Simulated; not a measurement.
# PbO (model cell, started as CsCl type), mode at Γ of 207.9i cm⁻¹, pattern of space group no. 160: energy from the parent against largest atomic shift, fitted and tested on a withheld row

System: PbO (model cell, started as CsCl type), mode at Γ of 207.9i cm⁻¹, pattern of space group no. 160, 1 Pb and 1 O in the cell. Cell as run: a = 3.124, b = 3.124, c = 3.124 Å, angles 90.0, 90.0, 90.0°, 2 atoms. From the study “PbO (model cell, started as CsCl type): following an unstable mode”.

Method: DFT LDA, scalar-relativistic, plane waves, PAW. Settings shared by all rows: cutoff 420 eV. Each path keeps the symmetry of its pattern, so a lower phase may lie along a pattern not tried. Spin-orbit coupling is left out, which can matter for the heavy elements here. The starting cell was built on a prototype and not taken from a measurement, so the phase need not exist.

The table, with one value held back:

```
largest atomic shift (Å)  energy from the parent (meV/atom)
                       0                               0.00
                    0.04                              -1.09
                    0.08                                  ?
                    0.14                             -12.59
                    0.22                             -28.86
                    0.32                             -52.61
                    0.45                             -71.92
                     0.6                             -26.49
```

**Question.** What energy from the parent should the row at largest atomic shift = 0.08 Å hold? Fit a suitable law to the other rows.

**Law.** Measured from the parent, where it is zero, the energy is expanded in even powers of the amplitude, as for a mode whose two signs are alike. In symbols, E = c2 u² + c4 u⁴ + c6 u⁶, with energy from the parent in meV/atom.

**Fit.** Least squares on 6 rows gives c2 = -663.212, c4 = 1373.45 and c6 = 734.375.

```
largest atomic shift (Å)  computed      fit  computed − fit
                    0.04     -1.09   -1.058          -0.032
                    0.14    -12.59  -12.466          -0.124
                    0.22    -28.86  -28.799          -0.061
                    0.32    -52.61  -52.723           0.113
                    0.45    -71.92  -71.882          -0.038
                     0.6    -26.49  -26.494           0.004
```

The quadratic term is negative, so the parent is unstable along this mode; the fit's minimum lies at u = 0.455 Å, 71.9 meV/atom down.

**Prediction.** At largest atomic shift = 0.08 Å the law predicts -4.188 meV/atom. The computed value is -4.27 meV/atom, 0.082 below the prediction. The row lies between fitted rows, so this is an interpolation. The miss is about equal to the rms residual of the fit, 0.076.

Wall times in the study that this comes from, which may hold more runs than are used here (LDA, PbO, 2 atoms, cutoff 420 eV), all on 4 threads of Arm Neoverse V2, shared host:

| run | k-mesh | q-mesh | runs | wall time |
| --- | --- | --- | --- | --- |
| SCF | 6×6×6 | – | 1 | 0.34 s |
| cell relaxation | 8×8×8 | – | 2 | 2.4 to 5.4 s each |
| cell relaxation | 10×10×10 | – | 1 | 1 s |
| cell relaxation | 12×12×12 | – | 2 | 2.3 to 28 s each |
| DFPT phonons | 12×12×12 | – | 1 | 5.2 s |
| DFPT phonons | 12×12×12 | 4×4×4 | 1 | 2.4 min |
| SCF | 12×12×12 | – | 17 | 0.6 to 1.8 s each |
| DFPT phonons and Raman tensors | 8×8×8 | – | 1 | 2.9 min |

[Logs are printed without paths, hosts, clocks, repeated set-up lines and the standing remarks that a program may print on its own settings, such as how far it seeks lower states.]

[Hosts, paths, dates, database ids (printed as entryN), source tags and the programs' standing remarks are cut or masked in the printed files.]
